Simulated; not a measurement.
**Simulated STM of Pt(110)-(2x1)-Sb surface alloy**

Aim: Tersoff-Hamann images and vacuum spectra of Pt(110)-(2x1)-Sb surface alloy.

Main program and level: unnamed code; plane-wave DFT, PBEsol, built-in PAW, in the first sound run; inputs show where later runs differ.

Most raw output is cut from this account.

### 1. The structure

The cell holds 10 atoms: 9 Pt and 1 Sb. Its edges and angles: a = 3.920 Å, b = 5.544 Å, c = 22.892 Å, α = 90.0°, β = 90.0°, γ = 90.0°. Vacuum lies along c.

### 2. Relaxation

The structure is relaxed first, because levels and dipoles at a surface follow the positions of the outer atoms.

The input, input.yaml:

```yaml
crystal:
  lattice:
    - [3.92, 0.0, 0.0]
    - [0.0, 5.5437171645, 0.0]
    - [0.0, 0.0, 22.8917171645]
  atoms:
    - { symbol: Pt, position: [0.0, 0.0, 0.3713133418] }
    - { symbol: Pt, position: [0.0, 0.5, 0.3713133418] }
    - { symbol: Pt, position: [0.5, 0.25, 0.4318561696] }
    - { symbol: Pt, position: [0.5, 0.75, 0.4318561696] }
    - { symbol: Pt, position: [0.0, 0.0, 0.4923989975] }
    - { symbol: Pt, position: [0.0, 0.5, 0.4923989975] }
    - { symbol: Pt, position: [0.5, 0.25, 0.5529418253] }
    - { symbol: Pt, position: [0.5, 0.75, 0.5529418253] }
    - { symbol: Pt, position: [0.0, 0.0, 0.6134846531] }
    - { symbol: Sb, position: [0.0, 0.5, 0.6286866582] }
kpoints:
  mp_grid: { grid: [7, 5, 1] }
hamiltonian:
  xc: pbesol
scf:
  occupations: { method: fermi_dirac, width: 0.1 }
  convergence: { dr2_threshold: 1.0e-08 }
efield:
  axis: 3
  dipole_correction: true
  ramp_position: 0.97
  ramp_width: 0.06
relax:
  f_tol: 0.015
  max_steps: 90
  constraints: [{ sites: [0, 1, 2, 3] }]
output:
  write_potential: true
  write_density: true
  volumetric_format: npy
```

Command:

```
dft run input.yaml --threads 4 --pin off --max-ram 6144MiB --backend cpu --events-out ev --progress --plain --runs-dir out
```

Elapsed: 44 s, on 4 threads of Intel Xeon 6975P-C (Granite Rapids), shared host; peak memory 1.5 GiB; 2.8 min of CPU time.

Relaxation path:

```csv
step,energy less that of the first step (eV),largest force component (eV/Å)
1,0.0000,1.5602
2,-0.4498,0.4371
3,-0.4770,0.2372
4,-0.4836,0.0194
5,-0.4836,0.0024
```

Forces are held to the 4 operations that the run works with; a distortion that breaks them can't arise in this run.

The atoms that moved most (Å):

```csv
atom,dx,dy,dz,length
Sb10,0.000,0.000,-0.293,0.293
Pt9,0.000,0.000,-0.138,0.138
Pt8,0.000,-0.008,0.097,0.098
Pt7,0.000,0.008,0.097,0.098
Pt5,0.000,0.000,-0.061,0.061
Pt6,0.000,0.000,0.023,0.023
```

This step gave:

| Item | Value |
| --- | --- |
| energy at zero smearing | -117858.6462 eV |
| work function, upper face | 4.525 eV |
| work function, lower face | 5.361 eV |
| dipole along the normal | 0.1004 e·Å |
| step between the vacuum levels | -0.8362 eV |

The relaxation took 5 steps and lowered the energy by 0.48 eV; the largest force on the free atoms ends at 0.0024 eV/Å.

The work function of the upper face is 4.53 eV.

### 3. Band densities for the images

This step: plane-wave DFT, PBEsol, built-in PAW; Tersoff-Hamann images.

In the Tersoff-Hamann model the current follows the density of the states between the Fermi level and the bias, at the tip's place. That density is a faint tail, so the mesh is dense, empty bands are added and converged tightly, and narrow windows give the spectrum.

The input, input.yaml:

```yaml
crystal:
  lattice:
    - [3.92, 0.0, 0.0]
    - [0.0, 5.5437171645, 0.0]
    - [0.0, 0.0, 22.8917171645]
  atoms:
    - { symbol: Pt, position: [0.0, 0.0, 0.3713133418] }
    - { symbol: Pt, position: [0.0, 0.5, 0.3713133418] }
    - { symbol: Pt, position: [0.5, 0.25, 0.4318561696] }
    - { symbol: Pt, position: [0.5, 0.75, 0.4318561696] }
    - { symbol: Pt, position: [0.0, 0.0, 0.4897376987] }
    - { symbol: Pt, position: [0.0, 0.5, 0.4933999562] }
    - { symbol: Pt, position: [0.5, 0.2513921172, 0.5571878272] }
    - { symbol: Pt, position: [0.5, 0.7486078828, 0.5571878272] }
    - { symbol: Pt, position: [0.0, 0.0, 0.607456144] }
    - { symbol: Sb, position: [0.0, 0.5, 0.6158799731] }
kpoints:
  mp_grid: { grid: [16, 12, 1] }
hamiltonian:
  xc: pbesol
scf:
  occupations: { method: fermi_dirac, width: 0.05 }
  convergence: { dr2_threshold: 1.0e-09 }
  n_extra_bands: 22
efield:
  axis: 3
  dipole_correction: true
  ramp_position: 0.97
  ramp_width: 0.06
output:
  band_densities:
    - { e_range: [-0.3, 0] }
    - { e_range: [-1.0, 0] }
    - { e_range: [-2.0, 0] }
    - { e_range: [0, 0.3] }
    - { e_range: [0, 1.0] }
    - { e_range: [0, 2.0] }
    - { e_range: [-2.0, -1.8] }
    - { e_range: [-1.8, -1.6] }
    - { e_range: [-1.6, -1.4] }
    - { e_range: [-1.4, -1.2] }
    - { e_range: [-1.2, -1.0] }
    - { e_range: [-1.0, -0.8] }
    - { e_range: [-0.8, -0.6] }
    - { e_range: [-0.6, -0.4] }
    - { e_range: [-0.4, -0.2] }
    - { e_range: [-0.2, 0.0] }
    - { e_range: [0.0, 0.2] }
    - { e_range: [0.2, 0.4] }
    - { e_range: [0.4, 0.6] }
    - { e_range: [0.6, 0.8] }
    - { e_range: [0.8, 1.0] }
    - { e_range: [1.0, 1.2] }
    - { e_range: [1.2, 1.4] }
    - { e_range: [1.4, 1.6] }
    - { e_range: [1.6, 1.8] }
    - { e_range: [1.8, 2.0] }
  band_residual_tolerance: 0.0001
  dos: { projected: true, e_range: [-5, 4] }
  write_potential: true
  write_density: true
  volumetric_format: npy
```

Elapsed: 77 s, on 4 threads; peak memory 3.8 GiB.

This step gave:

| Property | Result |
| --- | --- |
| energy at zero smearing | -117858.6158 eV |
| work function, upper face | 4.507 eV |
| work function, lower face | 5.375 eV |
| dipole along the normal | 0.1043 e·Å |
| decay constant at -0.3 V | 1.186 Å⁻¹ |
| decay constant at -1 V | 1.220 Å⁻¹ |
| decay constant at -2 V | 1.262 Å⁻¹ |
| decay constant at +0.3 V | 1.148 Å⁻¹ |
| decay constant at +1 V | 1.124 Å⁻¹ |
| decay constant at +2 V | 1.009 Å⁻¹ |
| step between the vacuum levels | -0.8688 eV |

Tip height over the top atom over a1 and a2. Constant current at the density 9.061e-06 e/Å^3, sample bias +1 V.

Ten even steps from '_' (4.38 Å) to '@' (4.60 Å):
```
@@@@@@@@%%%%%%##****++++++++++++++++****##%%%%%%@@@@@@
@@@@@@%%%%####****++++============++++****####%%%%@@@@
%%%%%%%%####****++======--------======++****####%%%%%%
########****++++==----::::::::::::----==++++****######
####******++++==----::::........::::----==++++******##
********++++==----::....________....::----==++++******
##******++++==--::::..____________..::::--==++++******
######****++==----::..____________..::----==++****####
######****++====--::..____________..::--====++****####
######****++====--::..____________..::--====++****####
######****++====--::..____________..::--====++****####
######****++==----::..____________..::----==++****####
##******++++==--::::..____________..::::--==++++******
********++++==----::....________....::----==++++******
####******++++==----::::........::::----==++++******##
########****++++==----::::::::::::----==++++****######
%%%%%%%%####****++======--------======++****####%%%%%%
@@@@@@%%%%####****++++============++++****####%%%%@@@@
@@@@@@@@%%%%%%##****++++++++++++++++****##%%%%%%@@@@@@
@@@@@@@@@@%%%%####****++++++++++++****####%%%%@@@@@@@@
```
Columns: a1 from 0 to 0.963; rows upwards: a2 from 0 to 0.95.

Tip height over the top atom over a1 and a2. Constant current at the density 7.488e-04 e/Å^3, sample bias +2 V.

Values in Å, 12 rows by 16 columns, each cell a mean:
```
3.05 3.03 3.01 2.96 2.90 2.83 2.76 2.71 2.70 2.72 2.79 2.86 2.92 2.98 3.02 3.04
3.04 3.02 2.99 2.95 2.89 2.82 2.75 2.70 2.69 2.72 2.78 2.85 2.91 2.97 3.01 3.03
3.06 3.04 3.02 2.97 2.91 2.85 2.78 2.74 2.72 2.75 2.81 2.87 2.94 2.99 3.03 3.05
3.14 3.13 3.10 3.06 3.00 2.94 2.88 2.84 2.83 2.85 2.91 2.97 3.02 3.08 3.11 3.13
3.21 3.20 3.18 3.13 3.08 3.03 2.97 2.93 2.92 2.94 2.99 3.05 3.10 3.15 3.19 3.21
3.25 3.24 3.22 3.18 3.13 3.07 3.01 2.97 2.96 2.99 3.04 3.09 3.15 3.20 3.23 3.25
3.23 3.22 3.20 3.16 3.11 3.05 2.99 2.95 2.94 2.96 3.01 3.07 3.13 3.18 3.21 3.23
3.17 3.16 3.13 3.09 3.03 2.98 2.92 2.87 2.86 2.89 2.94 3.00 3.06 3.11 3.14 3.16
3.09 3.08 3.05 3.00 2.95 2.88 2.82 2.78 2.76 2.79 2.85 2.91 2.97 3.02 3.06 3.08
3.04 3.02 3.00 2.95 2.89 2.82 2.76 2.71 2.70 2.72 2.78 2.85 2.91 2.97 3.01 3.03
3.04 3.03 3.00 2.95 2.89 2.82 2.75 2.70 2.69 2.72 2.78 2.85 2.92 2.97 3.01 3.03
3.05 3.04 3.01 2.96 2.90 2.84 2.76 2.71 2.70 2.73 2.79 2.86 2.93 2.99 3.02 3.05
```
Columns: a1 from 0 to 0.963; rows upwards: a2 from 0 to 0.95.

Tip height over the top atom over a1 and a2. Constant current at the density 3.641e-05 e/Å^3, sample bias +2 V.

Values in Å, 12 rows by 16 columns, each cell a mean:
```
4.48 4.48 4.46 4.44 4.41 4.39 4.36 4.35 4.34 4.35 4.37 4.40 4.42 4.45 4.47 4.48
4.50 4.50 4.48 4.46 4.43 4.41 4.39 4.37 4.37 4.38 4.40 4.42 4.45 4.47 4.49 4.50
4.53 4.53 4.52 4.49 4.47 4.45 4.43 4.41 4.41 4.42 4.43 4.46 4.48 4.50 4.52 4.53
4.58 4.58 4.56 4.55 4.52 4.50 4.48 4.47 4.47 4.47 4.49 4.51 4.53 4.55 4.57 4.58
4.62 4.61 4.60 4.58 4.56 4.54 4.52 4.51 4.51 4.52 4.53 4.55 4.57 4.59 4.61 4.62
4.64 4.63 4.62 4.60 4.58 4.56 4.54 4.53 4.53 4.54 4.55 4.57 4.59 4.61 4.63 4.63
4.63 4.62 4.61 4.59 4.57 4.55 4.54 4.52 4.52 4.53 4.54 4.56 4.58 4.60 4.62 4.63
4.60 4.59 4.58 4.56 4.54 4.52 4.50 4.49 4.49 4.49 4.51 4.53 4.55 4.57 4.59 4.59
4.55 4.55 4.54 4.52 4.49 4.47 4.45 4.44 4.43 4.44 4.46 4.48 4.50 4.53 4.54 4.55
4.51 4.51 4.49 4.47 4.45 4.42 4.40 4.38 4.38 4.39 4.41 4.43 4.46 4.48 4.50 4.51
4.49 4.48 4.47 4.45 4.42 4.39 4.37 4.35 4.35 4.36 4.38 4.40 4.43 4.46 4.47 4.49
4.48 4.47 4.46 4.44 4.41 4.38 4.35 4.34 4.34 4.34 4.37 4.39 4.42 4.45 4.46 4.48
```
Columns: a1 from 0 to 0.963; rows upwards: a2 from 0 to 0.95.

Tip height over the top atom over a1 and a2. Constant current at the density 2.652e-04 e/Å^3, sample bias -2 V.

Values in Å, 12 rows by 16 columns, each cell a mean:
```
3.11 3.10 3.08 3.04 2.99 2.94 2.89 2.85 2.84 2.86 2.91 2.96 3.01 3.06 3.09 3.11
3.09 3.07 3.05 3.01 2.96 2.90 2.84 2.80 2.79 2.81 2.86 2.92 2.98 3.03 3.06 3.08
3.08 3.06 3.04 2.99 2.93 2.86 2.79 2.74 2.73 2.76 2.82 2.89 2.95 3.01 3.05 3.07
3.12 3.11 3.08 3.02 2.95 2.87 2.78 2.72 2.70 2.74 2.82 2.90 2.98 3.05 3.09 3.12
3.18 3.17 3.14 3.08 3.00 2.92 2.81 2.74 2.72 2.76 2.86 2.95 3.04 3.11 3.15 3.18
3.22 3.21 3.17 3.11 3.04 2.95 2.84 2.76 2.74 2.79 2.89 2.98 3.07 3.14 3.19 3.21
3.20 3.19 3.16 3.10 3.02 2.93 2.83 2.75 2.73 2.78 2.87 2.97 3.05 3.13 3.17 3.20
3.15 3.13 3.10 3.04 2.97 2.89 2.79 2.72 2.70 2.75 2.83 2.92 3.00 3.07 3.12 3.14
3.09 3.08 3.05 3.00 2.93 2.86 2.78 2.72 2.71 2.74 2.81 2.89 2.96 3.02 3.06 3.08
3.08 3.07 3.04 3.00 2.94 2.88 2.82 2.78 2.77 2.79 2.85 2.91 2.96 3.02 3.05 3.07
3.10 3.09 3.07 3.03 2.98 2.93 2.87 2.83 2.82 2.84 2.89 2.95 3.00 3.05 3.08 3.10
3.12 3.11 3.09 3.05 3.00 2.95 2.90 2.86 2.85 2.87 2.92 2.97 3.02 3.07 3.10 3.12
```
Columns: a1 from 0 to 0.963; rows upwards: a2 from 0 to 0.95.

Density over a1 and a2. Constant height 4.5 Å over the top atom, sample bias -2 V.

Ten even steps from '0' (4.73 × 1e-6 e/Å³) to '9' (7.90 × 1e-6 e/Å³):
```
776655433221111112233455667
766655433211100111233455666
666654432211000011223445666
666654432110000001123445666
766654432110000001123445666
777665432110000001123456677
887765432210000001223456778
998876543210000001234567889
999876543210000001234567899
999887543211000011234578899
999876543210000001234567899
998876543210000001234567889
887765432210000001223456778
777665432110000001123456677
766654432110000001123445666
666654432110000001123445666
666654432211000011223445666
766655433211100111233455666
776655433221111112233455667
776665443221111112234456667
```
Columns: a1 from 0 to 0.963; rows upwards: a2 from 0 to 0.95.

The local density of states 4 A over the top atom by energy, zero at the Fermi level; values in e/(Å³ eV):

```csv
energy (eV),mean over the cell,over Sb (atom 10),over Pt (atom 9)
-1.90,8.0e-6,1.4e-5,9.0e-6
-1.70,4.9e-6,5.3e-6,7.7e-6
-1.50,1.5e-5,1.4e-5,2.4e-5
-1.30,8.3e-6,1.3e-5,1.0e-5
-1.10,6.5e-6,1.3e-5,6.2e-6
-0.90,6.5e-6,1.3e-5,5.3e-6
-0.70,1.2e-5,2.1e-5,8.6e-6
-0.50,1.2e-5,2.3e-5,7.7e-6
-0.30,1.8e-5,2.4e-5,2.3e-5
-0.10,1.5e-5,1.4e-5,2.8e-5
0.10,3.1e-5,2.6e-5,4.9e-5
0.30,2.9e-5,1.7e-5,5.2e-5
0.50,1.4e-5,1.1e-5,2.6e-5
0.70,3.5e-5,7.0e-5,2.8e-5
0.90,3.2e-5,4.9e-5,3.1e-5
1.10,7.2e-5,1.2e-4,4.9e-5
1.30,8.1e-5,1.5e-4,5.3e-5
1.50,5.0e-5,7.3e-5,4.6e-5
1.70,5.4e-5,5.8e-5,6.1e-5
1.90,1.0e-4,1.4e-4,1.0e-4
```

States from 0 to 0.3 eV. Table of planar mean of the window's density by height over the top atom:

```csv
height over the top atom (Å),planar mean of the window's density (e/Å³)
1.50,0.00226
1.75,0.00138
2.00,8.2e-4
2.25,4.8e-4
2.50,2.8e-4
2.75,1.6e-4
3.00,9.2e-5
3.25,5.3e-5
3.50,3.0e-5
3.75,1.7e-5
4.00,9.5e-6
4.25,5.3e-6
4.50,3.0e-6
4.75,1.7e-6
5.00,9.3e-7
5.25,5.2e-7
5.50,2.9e-7
5.75,1.6e-7
6.00,8.9e-8
6.25,5.0e-8
6.50,2.8e-8
6.75,1.5e-8
7.00,8.7e-9
```

Projected DOS per atom over height of the atomic layer and energy from the Fermi level. Layers: Pt2 Pt2 Pt2 Pt2 SbPt from below.

Values in states/eV, 22 rows by 5 columns, each cell a mean:
```
0.13 0.16 0.14 0.20 0.22
0.21 0.23 0.21 0.18 0.27
0.31 0.31 0.27 0.30 0.49
0.23 0.20 0.20 0.23 0.35
0.24 0.23 0.23 0.27 0.49
0.19 0.24 0.19 0.23 0.39
0.39 0.30 0.32 0.34 0.63
0.41 0.35 0.36 0.39 0.58
0.47 0.44 0.50 0.38 0.51
1.99 1.74 1.48 0.91 0.70
2.27 1.73 1.23 0.73 0.62
2.60 1.52 1.25 1.45 1.23
1.99 1.25 1.20 1.59 1.06
2.19 1.47 1.45 1.55 1.44
2.04 1.04 1.16 1.28 1.13
1.78 0.91 1.37 1.12 1.05
1.60 1.33 1.30 1.35 0.89
2.13 1.87 1.86 1.59 1.03
1.72 1.70 1.51 1.63 1.10
1.15 1.62 1.35 1.52 1.10
1.37 2.09 1.46 1.89 1.39
0.48 1.13 1.06 1.57 0.90
```
Columns: height of the atomic layer (Å) from 8.5 to 14.0 (not evenly spaced); rows upwards: energy from the Fermi level (eV) from -4.97 to 3.92.

Band density in the cb plane at fractional x = 0.000, with atoms of Pt and Sb within 0.2 Å of it.

Values in Å⁻³, 8 rows by 16 columns, each cell a mean:
```
0.00 0.05 0.18 0.08 0.07 0.14 0.03 0.06 0.06 0.02 0.00 0.00 0.00 0.00 0.00 0.00
0.00 0.01 0.02 0.01 0.01 0.02 0.00 0.00 0.01 0.00 0.00 0.00 0.00 0.00 0.00 0.00
0.00 0.01 0.06 0.02 0.01 0.04 0.00 0.00 0.00 0.00 0.00 0.00 0.00 0.00 0.00 0.00
0.00 0.05 0.22 0.09 0.03 0.12 0.03 0.00 0.00 0.01 0.00 0.00 0.00 0.00 0.00 0.00
0.00 0.04 0.19 0.08 0.02 0.10 0.02 0.00 0.00 0.01 0.00 0.00 0.00 0.00 0.00 0.00
0.00 0.01 0.02 0.01 0.00 0.02 0.00 0.00 0.00 0.00 0.00 0.00 0.00 0.00 0.00 0.00
0.00 0.01 0.05 0.02 0.01 0.05 0.01 0.01 0.02 0.01 0.00 0.00 0.00 0.00 0.00 0.00
0.00 0.07 0.23 0.11 0.11 0.20 0.05 0.08 0.09 0.02 0.00 0.00 0.00 0.00 0.00 0.00
```
Columns run along c (16.0 Å, from fractional 0.26 to 0.96 of the cell), rows up along b (5.5 Å). Atoms in or near the plane, at fractional coordinates: Pt at (0.37, 0.00), Pt at (0.37, 0.50), Pt at (0.49, 0.00), Pt at (0.49, 0.50), Pt at (0.61, 0.00), Sb at (0.62, 0.50).

Band density in the cb plane at fractional x = 0.000, with atoms of Pt and Sb within 0.2 Å of it.

Ten steps, logarithmic in the rise over the least value, from '0' (0.0 Å⁻³) to '9' (1.1 Å⁻³), each cell a mean:
```
00136888863268887413676653200000000000000000
00134677752146776312565542100000000000000000
00123444421024443101233321100000000000000000
00112222210011221000111111000000000000000000
00123455431023443110111121100000000000000000
00235777763136776421111222210000000000000000
01247998984157777532112123210000000000000000
01257999985157777632112223210000000000000000
01246888873146776432111223210000000000000000
00134566642024554211111222100000000000000000
00122333320012222100111111100000000000000000
00112333320012332100122221000000000000000000
00124566641135664211355432100000000000000000
00135788862257877413666653100000000000000000
00236889973268887524787764200000000000000000
```
Columns run along c (16.0 Å, from fractional 0.26 to 0.96 of the cell), rows up along b (5.5 Å). Atoms in or near the plane, at fractional coordinates: Pt at (0.37, 0.00), Pt at (0.37, 0.50), Pt at (0.49, 0.00), Pt at (0.49, 0.50), Pt at (0.61, 0.00), Sb at (0.62, 0.50).

Band density in the cb plane at fractional x = 0.000, with atoms of Pt and Sb within 0.2 Å of it.

Values in Å⁻³, 8 rows by 16 columns, each cell a mean:
```
0.0 0.2 1.0 0.5 0.3 0.8 0.1 0.7 0.8 0.1 0.0 0.0 0.0 0.0 0.0 0.0
0.0 0.1 0.2 0.1 0.1 0.1 0.0 0.1 0.2 0.0 0.0 0.0 0.0 0.0 0.0 0.0
0.0 0.1 0.4 0.1 0.1 0.3 0.1 0.0 0.0 0.0 0.0 0.0 0.0 0.0 0.0 0.0
0.0 0.3 1.3 0.7 0.2 0.8 0.2 0.0 0.0 0.1 0.0 0.0 0.0 0.0 0.0 0.0
0.0 0.3 1.1 0.5 0.2 0.7 0.2 0.0 0.0 0.0 0.0 0.0 0.0 0.0 0.0 0.0
0.0 0.1 0.2 0.1 0.0 0.1 0.0 0.0 0.0 0.0 0.0 0.0 0.0 0.0 0.0 0.0
0.0 0.1 0.3 0.1 0.1 0.3 0.0 0.2 0.3 0.0 0.0 0.0 0.0 0.0 0.0 0.0
0.0 0.3 1.2 0.6 0.3 0.9 0.2 0.8 0.9 0.1 0.0 0.0 0.0 0.0 0.0 0.0
```
Columns run along c (16.0 Å, from fractional 0.26 to 0.96 of the cell), rows up along b (5.5 Å). Atoms in or near the plane, at fractional coordinates: Pt at (0.37, 0.00), Pt at (0.37, 0.50), Pt at (0.49, 0.00), Pt at (0.49, 0.50), Pt at (0.61, 0.00), Sb at (0.62, 0.50).

By hand: a state at energy E under a flat barrier decays with κ = 0.512 √(barrier in eV) Å⁻¹. For the window at +0.3 V the mean barrier is 4.51 − (+0.15) = 4.36 eV, so κ = 1.07 Å⁻¹ for states at the zone centre; the fit gives 1.15 Å⁻¹. It is larger, as for states with momentum along the surface, which decay faster.

Over the biases and setpoints the corrugation runs from 0.20 to 0.77 Å.

(Part 1 of 2 ends here.)

[Logs are printed without paths, hosts, clocks, repeated set-up lines and the standing remarks that a program may print on its own settings, such as how far it seeks lower states.]

[Hosts, paths, dates, database ids (printed as entryN), source tags and the programs' standing remarks are cut or masked in the printed files.]
